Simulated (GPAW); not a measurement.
Records of electronic-structure calculations. Some values are withheld and marked by numbers in brackets.

```cif
data_moso
_symmetry_space_group_name_H-M 'P 1'
_symmetry_Int_Tables_number 1
_cell_length_a 2.9827
_cell_length_b 2.9827
_cell_length_c 20.7889
_cell_angle_alpha 90.000
_cell_angle_beta 90.000
_cell_angle_gamma 120.000
_cell_volume 160.17
loop_
_atom_site_label
_atom_site_type_symbol
_atom_site_fract_x
_atom_site_fract_y
_atom_site_fract_z
_atom_site_occupancy
S1 S 0.33333 0.66667 0.43292 1
Mo2 Mo 0.00000 0.00000 0.51161 1
O3 O 0.33333 0.66667 0.56708 1
_calc_subject '2H-MoOS monolayer in an electric field'
_calc_method 'GPAW, PAW setups; slab in vacuum (and 2 further levels or steps)'
_calc_program 'GPAW 26.7.0'
_calc_settings_of_one_run 'mode pw, cutoff 500 eV, PBE, k mesh (12, 12), fermi-dirac smearing, smearing width 0.05 eV, nbands 160, dipole on, probe 6.8 Å, vac 9 Å'
_calc_cost '10 runs, 22 min in all on 1 thread of Intel Xeon Platinum 8259CL at 2.50GHz (Skylake/Cascade Lake), shared host (the runs of this entry)'
_calc_notes 'This run has no spin polarisation, although Mo can carry a moment. The levels nearest the Fermi level on the mesh lie 1.17 eV apart, so the slab is gapped there: the smearing puts the Fermi level inside the gap, and from either face the ionisation energy is the work function plus 0.58 eV. Both are Kohn-Sham levels on the mesh, and semilocal gaps are too small, so the affinity tends to come out too large and the ionisation energy too small. The relaxation of atoms and cell ran in a fully periodic cell without the dipole layer, so the atoms of this polar layer felt a small spurious field. The layer’s cell and atoms come from the relaxation; spin-orbit coupling and temperature are left out.'
_calc_work_function_upper_and_lower_face_fermi_level_placed_in_the_gap_by_the_smearing '6.183 and 4.363 eV'
_calc_ionisation_energy_from_the_upper_face_highest_filled_level_on_the_mesh '6.76 eV'
_calc_electron_affinity_from_the_upper_face_lowest_empty_kohn_sham_level_on_the_mesh '5.59 eV'
_calc_dipole_along_the_normal '-0.0776 e Å'
_calc_induced_dipole_per_field '[1]'
_calc_out_of_plane_polarisability_per_area_alpha_eps_0_a '4.31 Å'
```

Fill in the bracketed values.

[1] induced dipole per field (2H-MoOS monolayer): 0.183 e Å per V/Å. The field induces 0.183 e Å per V/Å, a polarisable thickness α/(ε0 A) of 4.31 Å beside 2.79 Å between the outermost nuclei. A perfect conductor would give the distance between its two image planes; a dielectric of thickness t gives t(1 - 1/ε).

[Logs are printed without paths, hosts, clocks, repeated set-up lines and the standing remarks that a program may print on its own settings, such as how far it seeks lower states.]

[Hosts, paths, dates, database ids (printed as entryN), source tags and the programs' standing remarks are cut or masked in the printed files.]
